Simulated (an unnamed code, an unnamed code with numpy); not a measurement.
# Calculated records

```json
{"subject": "SiGe ([001] superlattice of 4 + 4 atomic layers, cell built by hand): band edges, effective masses and transport", "lattice_ang": [[3.9266, -0.0, -0.0], [-0.0, 3.9242, -0.0], [-0.0, -0.0, 11.1027]], "atoms": [["Si", 0.75, 1.0, 0.8192], ["Si", 0.75, 0.5, 0.9395], ["Si", 0.25, 0.5, 0.0605], ["Si", 0.25, 0.0, 0.1808], ["Ge", 0.75, 1.0, 0.3054], ["Ge", 0.75, 0.5, 0.4354], ["Ge", 0.25, 0.5, 0.5646], ["Ge", 0.25, 0.0, 0.6946]], "method": "DFT r2SCAN, scalar-relativistic, plane waves, PAW; PAW set soft_1", "program": "unnamed code and the unnamed code with numpy post-processing", "settings_of_one_run": "cutoff 500 eV, 8×8×4 k-mesh, fixed occupations, PAW set soft 1", "cost": "8 runs, 13 min in all on 4 threads of Intel Xeon at 2.50GHz (Skylake/Cascade Lake), shared host (the runs of this entry)", "notes": "The structure was built from a prototype and need not be the compound’s stable phase. Semilocal functionals usually give gaps that are too small, and light masses that are too light along with them. Spin–orbit coupling is left out, which can shift and split bands of the heavier elements. The cell was built by hand with ideal stacking and relaxed free-standing, without a substrate.", "results": {"gap": "0.556 eV, indirect", "valence_band_maximum": "Γ", "conduction_band_minimum": "Z", "electron_masses_m": "0.145, 0.275, 3.07", "hole_masses_along_100_from_the_top_branch_down_m": "1.95, 0.0698, 0.245", "hole_masses_along_001_from_the_top_branch_down_m": "0.232, 0.231, 0.0975", "seebeck_coefficient_at_300_k_n_type_1e19_cm_minus3_x_y_z": "-219, -219, -232 µV/K", "seebeck_coefficient_at_300_k_p_type_1e19_cm_minus3_x_y_z": "287, 263, 252 µV/K"}}
```

[Launcher and loader lines and one remark on files are left out of these logs.]

[Logs are printed without paths, hosts, clocks, repeated set-up lines and the standing remarks that a program may print on its own settings, such as how far it seeks lower states.]

[Hosts, paths, dates, database ids (printed as entryN), source tags and the programs' standing remarks are cut or masked in the printed files.]
